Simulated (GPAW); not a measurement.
# Local fields in the sheet polarisability of CdBr2 (1T monolayer)

What do local fields do to the response of CdBr2 (1T monolayer)?

Program: GPAW 26.7.0. Level of theory: LDA and many-body steps on it, plane waves. Results are calculated unless marked as measured.

## Step 1: The structure

The cell holds 3 atoms: 1 Cd and 2 Br. Cell: a = 3.900 Å, b = 3.900 Å, c = 14.100 Å, α = 90.0°, β = 90.0°, γ = 120.0°. Vacuum lies along c.

Structure file:

```cif
data_structure
_symmetry_space_group_name_H-M 'P 1'
_symmetry_Int_Tables_number 1
_cell_length_a 3.9001
_cell_length_b 3.9001
_cell_length_c 14.1000
_cell_angle_alpha 90.000
_cell_angle_beta 90.000
_cell_angle_gamma 120.000
_cell_volume 185.73
loop_
_atom_site_label
_atom_site_type_symbol
_atom_site_fract_x
_atom_site_fract_y
_atom_site_fract_z
_atom_site_occupancy
Cd1 Cd 0.00000 0.00000 0.50000 1
Br2 Br 0.33333 0.66667 0.61006 1
Br3 Br 0.66667 0.33333 0.38994 1
```

The structure was relaxed with LDA. The runs that relaxed it are not among those shown.

## Step 2: Empty states on the mesh, 15×15×1 mesh, 247 bands

This step: GPAW 26.7.0; DFT, LDA, plane waves, PAW.

The sums over transitions need many empty states on a uniform mesh; this step solves for them.

The input, run.py:

```python
import json
import numpy as np
from gpaw.mpi import world
from gpaw import GPAW

calc = GPAW('gs.gpw').fixed_density(kpts={'size': (15, 15, 1), 'gamma': True},
    nbands=288,
    convergence={'bands': 247},
    txt='nscf.txt')
calc.write('full.gpw', mode='all')
res = {}
kpts = calc.get_ibz_k_points()
res['kpts'] = kpts
res['eigenvalues'] = [calc.get_eigenvalues(kpt=k) for k in range(len(kpts))]
res['n_electrons'] = calc.get_number_of_electrons()

if world.rank == 0:
    with open('result.json', 'w') as f:
        json.dump(res, f, default=lambda x: x.tolist())
```

Run with:

```console
$ mpirun -n 4 gpaw python run.py
```

Numbers of over 12 decimals in the logs are rounded to 6 here.

Output:

```text
Diagonalizing LCAO Hamiltonian
Converting LCAO to pw mode
convergence criteria:
- Maximum integral of absolute [eigenst]ate change: 4e-08 eV^2 / valence electron
maximum number of iterations: 100

SCF iterations
|iter     |     time |      energy | eigst |  dens |
|iter:   1|  |             | +4.43 |       |
|iter:   2|  |             | +3.25 |       |
|iter:   3|  |             | +2.18 |       |
[...]
|iter:  14|  |             | -6.86 |       |
|iter:  15|  |             | -7.29 |       |
|iter:  16|  |             | -7.60c|       |
SCF steps: 16
  __  _  _
 | _ |_)|_||  |
 |__||  | ||/\| - 26.7.0

Input parameters:
  mode=PW(ecut=450.000000),
  convergence={'bands': 247},
  gpts=array([20, 20, 70]),
  kpts=MonkhorstPack(size=(15, 15, 1), gamma=True),
  maxiter=100,
  nbands=288,
  occupations=Occupations(name='fermi-dirac', width=0.001, fixmagmom=False),
  parallel={},
  xc=XC(name='LDA')
# Writing to full.gpw (mode='all')
  [... matrices ...]

timing:  # [seconds]
  Total: 0.152  # ━━━━━━━━━━━━━━━━━━━━━━━━━━━━━━━━━━━━━━━━━━━━━━━━━━━━━━━━━━━
```

Elapsed: 5 min, on 4 MPI ranks of Arm Neoverse V1, shared host; peak memory 1.5 GiB.

Numbers from this step:

* gap: 3.257 eV
* k of the valence top: 0, 0, 0
* k of the conduction bottom: 0, 0, 0
* least direct gap: 3.257 eV
* k points computed: 27
* lowest point of the top converged band, above the valence top: 66.4467 eV

On this mesh the gap is 3.257 eV.

## Step 3: RPA response

The response function is computed on a frequency grid, with local fields up to the given cutoff.

This step: linear response, RPA, on LDA, plane waves, PAW.

The input, run.py:

```python
import json
import numpy as np
from gpaw.mpi import world
from gpaw.response.df import DielectricFunction

df = DielectricFunction('full.gpw',
    ecut=50,
    nbands=247,
    eta=0.2,
    frequencies={'type': 'nonlinear', 'domega0': 0.05, 'omega2': 10.0},
    intraband=False,
    truncation='2D',
    txt='df.txt')
res = {'optical': {}, 'eels': []}
for d in 'x':
    y0, y = df.get_polarizability(direction=d, xc='RPA', filename=None)
    res['optical'][d] = [y0.real, y0.imag, y.real, y.imag]
res['w'] = df.get_frequencies()
for q_c in [[0.0666666667, 0, 0], [0.2, 0, 0], [0.4666666667, 0, 0], [0.8, 0, 0], [1.2, 0, 0]]:
    res['eels'].append(df.get_eels_spectrum(q_c=q_c, xc='RPA', filename=None))

if world.rank == 0:
    with open('result.json', 'w') as f:
        json.dump(res, f, default=lambda x: x.tolist())
```

Run with:

```console
$ mpirun -n 4 gpaw python run.py
```

Output:

```text
Using integrator: PointIntegrator
NonLinearFrequencyDescriptor(from 0.000 to 83.949 eV, 376 points)
Nonperiodic BCs:  [False False  True]
Using integrator: PointIntegrator
NonLinearFrequencyDescriptor(from 0.000 to 83.949 eV, 376 points)
Nonperiodic BCs:  [False False  True]

Calculating chi0 body with:
    Ground state adapter containing:
    Number of spins: 1
    Number of kpoints: 225
    Number of irreducible kpoints: 27
    Number of completely occupied states: 13
    Number of partially occupied states: 13
    Occupied states memory: 5.55419921875 M / cpu

    Linear response parametrization:
    q_c: [0.0, 0.0, 0.0]
    Number of frequency points: 376
    Planewave cutoff: 50.0
    Number of bands: 247
    Number of planewaves: 137
    Broadening (eta): 0.2
    comm.size: 4
    kncomm.size: 4
    blockcomm.size: 1

    Memory estimate of potentially large arrays:
        chi0_wGG: 107.683472 M / cpu
Integrating chi0 body.

Symmetries of q_c:
    Direct symmetries (Uq -> q): 12
    Indirect symmetries (TUq -> q): 0
In total 12 allowed symmetries.

  [... matrices ...]
27 groups of equivalent kpoints. 88.0% reduction.

Integral kind: spectral function

Calculating chi0 optical extensions with:
    Ground state adapter containing:
    Number of spins: 1
    Number of kpoints: 225
    Number of irreducible kpoints: 27
    Number of completely occupied states: 13
    Number of partially occupied states: 13
    Occupied states memory: 5.55419921875 M / cpu

    Linear response parametrization:
    Number of frequency points: 376
    Planewave cutoff: 50.0
    Number of bands: 247
    Number of planewaves: 137
    Broadening (eta): 0.2
Integrating chi0 head and wings.

Symmetries of q_c:
    Direct symmetries (Uq -> q): 12
    Indirect symmetries (TUq -> q): 0
In total 12 allowed symmetries.

  [... matrices ...]
27 groups of equivalent kpoints. 88.0% reduction.

Integral kind: spectral function wings

Calculating chi0 body with:
    Ground state adapter containing:
    Number of spins: 1
    Number of kpoints: 225
    Number of irreducible kpoints: 27
    Number of completely occupied states: 13
    Number of partially occupied states: 13
    Occupied states memory: 5.55419921875 M / cpu

    Linear response parametrization:
    q_c: [0.0666666667, 0.0, 0.0]
    Number of frequency points: 376
    Planewave cutoff: 50.0
    Number of bands: 247
    Number of planewaves: 148
    Broadening (eta): 0.2
    comm.size: 4
    kncomm.size: 4
    blockcomm.size: 1

    Memory estimate of potentially large arrays:
        chi0_wGG: 125.669921875 M / cpu
Integrating chi0 body.

Symmetries of q_c:
    Direct symmetries (Uq -> q): 2
    Indirect symmetries (TUq -> q): 0
In total 2 allowed symmetries.

  [... matrices ...]
120 groups of equivalent kpoints. 46.666667% reduction.

Integral kind: spectral function

[... 4 further calls ...]
```

Elapsed: 3.4 min, on 4 MPI ranks; peak memory 2.7 GiB.

This step gave:

```yaml
static_polarisability_of_the_sheet_a: 1.647
the_same_without_local_fields: 1.930
```

The static value is 1.65.

The Im polarisability of the sheet has structure finer than the step of the table below, so its rows give means over 2 eV, whole bins alone (the curve runs from 0 to 39.8 eV). Peaks (eV: height): xx, no local fields 6.2: 4.59, 8.2: 2.53; xx, local fields 6.2: 3.97.

RPA, broadening 0.2 eV. Im polarisability of the sheet against photon energy; means over each step:

```csv
photon energy (eV),"xx, no local fields (Å)","xx, local fields (Å)"
2,0.0568,0.0490
4,0.896,0.793
6,3.46,2.92
8,2.21,1.71
10,1.89,1.49
12,0.936,0.865
14,0.636,0.578
16,0.460,0.431
18,0.301,0.271
20,0.268,0.276
22,0.185,0.228
24,0.138,0.181
26,0.112,0.163
28,0.0946,0.146
30,0.0851,0.144
32,0.0675,0.114
34,0.0562,0.0861
36,0.0534,0.0712
38,0.0458,0.0590
```

## Step 4: RPA response, local-field cutoff (15×15×1 mesh, 247 bands, screening to 100 eV, broadening 0.2 eV)

Changes to run.py since step 3:

```diff
@@ -6,3 +6,3 @@
 df = DielectricFunction('full.gpw',
-    ecut=50,
+    ecut=100,
     nbands=247,
@@ -18,3 +18,3 @@
 res['w'] = df.get_frequencies()
-for q_c in [[0.0666666667, 0, 0], [0.2, 0, 0], [0.4666666667, 0, 0], [0.8, 0, 0], [1.2, 0, 0]]:
+for q_c in [[0.4666666667, 0, 0]]:
     res['eels'].append(df.get_eels_spectrum(q_c=q_c, xc='RPA', filename=None))
```

Run with:

```console
$ mpirun -n 4 gpaw python run.py
```

Output:

```text
Using integrator: PointIntegrator
NonLinearFrequencyDescriptor(from 0.000 to 83.949 eV, 376 points)
Nonperiodic BCs:  [False False  True]
Using integrator: PointIntegrator
NonLinearFrequencyDescriptor(from 0.000 to 83.949 eV, 376 points)
Nonperiodic BCs:  [False False  True]

Calculating chi0 body with:
    Ground state adapter containing:
    Number of spins: 1
    Number of kpoints: 225
    Number of irreducible kpoints: 27
    Number of completely occupied states: 13
    Number of partially occupied states: 13
    Occupied states memory: 5.55419921875 M / cpu

    Linear response parametrization:
    q_c: [0.0, 0.0, 0.0]
    Number of frequency points: 376
    Planewave cutoff: 100.0
    Number of bands: 247
    Number of planewaves: 425
    Broadening (eta): 0.2
    comm.size: 4
    kncomm.size: 4
    blockcomm.size: 1

    Memory estimate of potentially large arrays:
        chi0_wGG: 1036.300659 M / cpu
Integrating chi0 body.

Symmetries of q_c:
    Direct symmetries (Uq -> q): 12
    Indirect symmetries (TUq -> q): 0
In total 12 allowed symmetries.

  [... matrices ...]
27 groups of equivalent kpoints. 88.0% reduction.

Integral kind: spectral function

Calculating chi0 optical extensions with:
    Ground state adapter containing:
    Number of spins: 1
    Number of kpoints: 225
    Number of irreducible kpoints: 27
    Number of completely occupied states: 13
    Number of partially occupied states: 13
    Occupied states memory: 5.55419921875 M / cpu

    Linear response parametrization:
    Number of frequency points: 376
    Planewave cutoff: 100.0
    Number of bands: 247
    Number of planewaves: 425
    Broadening (eta): 0.2
Integrating chi0 head and wings.

Symmetries of q_c:
    Direct symmetries (Uq -> q): 12
    Indirect symmetries (TUq -> q): 0
In total 12 allowed symmetries.

  [... matrices ...]
27 groups of equivalent kpoints. 88.0% reduction.

Integral kind: spectral function wings

Calculating chi0 body with:
    Ground state adapter containing:
    Number of spins: 1
    Number of kpoints: 225
    Number of irreducible kpoints: 27
    Number of completely occupied states: 13
    Number of partially occupied states: 13
    Occupied states memory: 5.55419921875 M / cpu

    Linear response parametrization:
    q_c: [0.4666666667, 0.0, 0.0]
    Number of frequency points: 376
    Planewave cutoff: 100.0
    Number of bands: 247
    Number of planewaves: 420
    Broadening (eta): 0.2
    comm.size: 4
    kncomm.size: 4
    blockcomm.size: 1

    Memory estimate of potentially large arrays:
        chi0_wGG: 1012.060546875 M / cpu
Integrating chi0 body.

Symmetries of q_c:
    Direct symmetries (Uq -> q): 2
    Indirect symmetries (TUq -> q): 0
In total 2 allowed symmetries.

  [... matrices ...]
120 groups of equivalent kpoints. 46.666667% reduction.

Integral kind: spectral function
```

The job ended after 1.8 min (4 MPI ranks; peak memory 13 GiB).

This step gave:

```
static polarisability of the sheet (Å) : 1.626
the same without local fields          : 1.930
```

The static value is 1.63.

RPA, broadening 0.2 eV. Table of Im polarisability of the sheet by photon energy; read off at these points:

| photon energy (eV) | xx, no local fields (Å) | xx, local fields (Å) |
| --- | --- | --- |
| 0.0 | 0 | 0 |
| 1.0 | 0.0194 | 0.0160 |
| 2.0 | 0.0490 | 0.0403 |
| 3.0 | 0.132 | 0.109 |
| 4.0 | 1.07 | 0.916 |
| 5.0 | 1.95 | 1.45 |
| 6.0 | 4.09 | 3.33 |
| 6.2 | 4.59 | 3.94 |
| 7.0 | 2.63 | 2.53 |
| 8.0 | 2.51 | 1.84 |
| 8.2 | 2.53 | 1.91 |
| 9.0 | 2.36 | 1.81 |
| 10.0 | 2.03 | 1.55 |
| 11.0 | 1.28 | 1.17 |
| 12.0 | 0.969 | 0.891 |
| 13.0 | 0.711 | 0.643 |
| 14.0 | 0.644 | 0.612 |
| 15.0 | 0.584 | 0.496 |
| 16.0 | 0.431 | 0.407 |
| 17.0 | 0.354 | 0.333 |
| 18.0 | 0.292 | 0.247 |
| 19.0 | 0.275 | 0.260 |
| 20.0 | 0.283 | 0.285 |
| 21.0 | 0.209 | 0.262 |
| 22.0 | 0.181 | 0.227 |
| 23.0 | 0.158 | 0.198 |
| 24.0 | 0.137 | 0.179 |
| 25.0 | 0.129 | 0.171 |
| 26.0 | 0.112 | 0.171 |
| 27.0 | 0.102 | 0.148 |
| 28.0 | 0.0950 | 0.140 |
| 29.0 | 0.0886 | 0.151 |
| 30.0 | 0.0880 | 0.144 |
| 31.0 | 0.0764 | 0.129 |
| 32.0 | 0.0686 | 0.114 |
| 33.0 | 0.0630 | 0.0952 |
| 34.0 | 0.0536 | 0.0825 |
| 35.0 | 0.0548 | 0.0757 |
| 36.0 | 0.0528 | 0.0706 |
| 37.0 | 0.0521 | 0.0663 |
| 38.0 | 0.0458 | 0.0585 |
| 39.0 | 0.0396 | 0.0506 |

## Step 5: RPA response, fewer bands (15×15×1 mesh, 15 bands, screening to 50 eV, broadening 0.2 eV)

Changes to run.py since step 4:

```diff
@@ -6,4 +6,4 @@
 df = DielectricFunction('full.gpw',
-    ecut=100,
-    nbands=247,
+    ecut=50,
+    nbands=15,
     eta=0.2,
@@ -18,3 +18,3 @@
 res['w'] = df.get_frequencies()
-for q_c in [[0.4666666667, 0, 0]]:
+for q_c in []:
     res['eels'].append(df.get_eels_spectrum(q_c=q_c, xc='RPA', filename=None))
```

Run with:

```console
$ mpirun -n 4 gpaw python run.py
```

Output:

```text
Using integrator: PointIntegrator
NonLinearFrequencyDescriptor(from 0.000 to 21.420 eV, 228 points)
Nonperiodic BCs:  [False False  True]
Using integrator: PointIntegrator
NonLinearFrequencyDescriptor(from 0.000 to 21.420 eV, 228 points)
Nonperiodic BCs:  [False False  True]

Calculating chi0 body with:
    Ground state adapter containing:
    Number of spins: 1
    Number of kpoints: 225
    Number of irreducible kpoints: 27
    Number of completely occupied states: 13
    Number of partially occupied states: 13
    Occupied states memory: 5.55419921875 M / cpu

    Linear response parametrization:
    q_c: [0.0, 0.0, 0.0]
    Number of frequency points: 228
    Planewave cutoff: 50.0
    Number of bands: 15
    Number of planewaves: 137
    Broadening (eta): 0.2
    comm.size: 4
    kncomm.size: 4
    blockcomm.size: 1

    Memory estimate of potentially large arrays:
        chi0_wGG: 65.297424 M / cpu
Integrating chi0 body.

Symmetries of q_c:
    Direct symmetries (Uq -> q): 12
    Indirect symmetries (TUq -> q): 0
In total 12 allowed symmetries.

  [... matrices ...]
27 groups of equivalent kpoints. 88.0% reduction.

Integral kind: spectral function

Calculating chi0 optical extensions with:
    Ground state adapter containing:
    Number of spins: 1
    Number of kpoints: 225
    Number of irreducible kpoints: 27
    Number of completely occupied states: 13
    Number of partially occupied states: 13
    Occupied states memory: 5.55419921875 M / cpu

    Linear response parametrization:
    Number of frequency points: 228
    Planewave cutoff: 50.0
    Number of bands: 15
    Number of planewaves: 137
    Broadening (eta): 0.2
Integrating chi0 head and wings.

Symmetries of q_c:
    Direct symmetries (Uq -> q): 12
    Indirect symmetries (TUq -> q): 0
In total 12 allowed symmetries.

  [... matrices ...]
27 groups of equivalent kpoints. 88.0% reduction.

Integral kind: spectral function wings
```

The job ended after 5.1 s (4 MPI ranks; peak memory 1.3 GiB).

This step gave:

```yaml
static_polarisability_of_the_sheet_a: 1.095
the_same_without_local_fields: 1.156
```

[end of part 1 of 2]

[Paths, hosts, dates, memory and timing lines, banners, echoed tables and standing remarks are left out of the program output.]

[Logs are printed without paths, hosts, clocks, repeated set-up lines and the standing remarks that a program may print on its own settings, such as how far it seeks lower states.]

[Runs of the session that timed out or met a known fault of the program may be left out.]

[Hosts, paths, dates, database ids (printed as entryN), source tags and the programs' standing remarks are cut or masked in the printed files.]
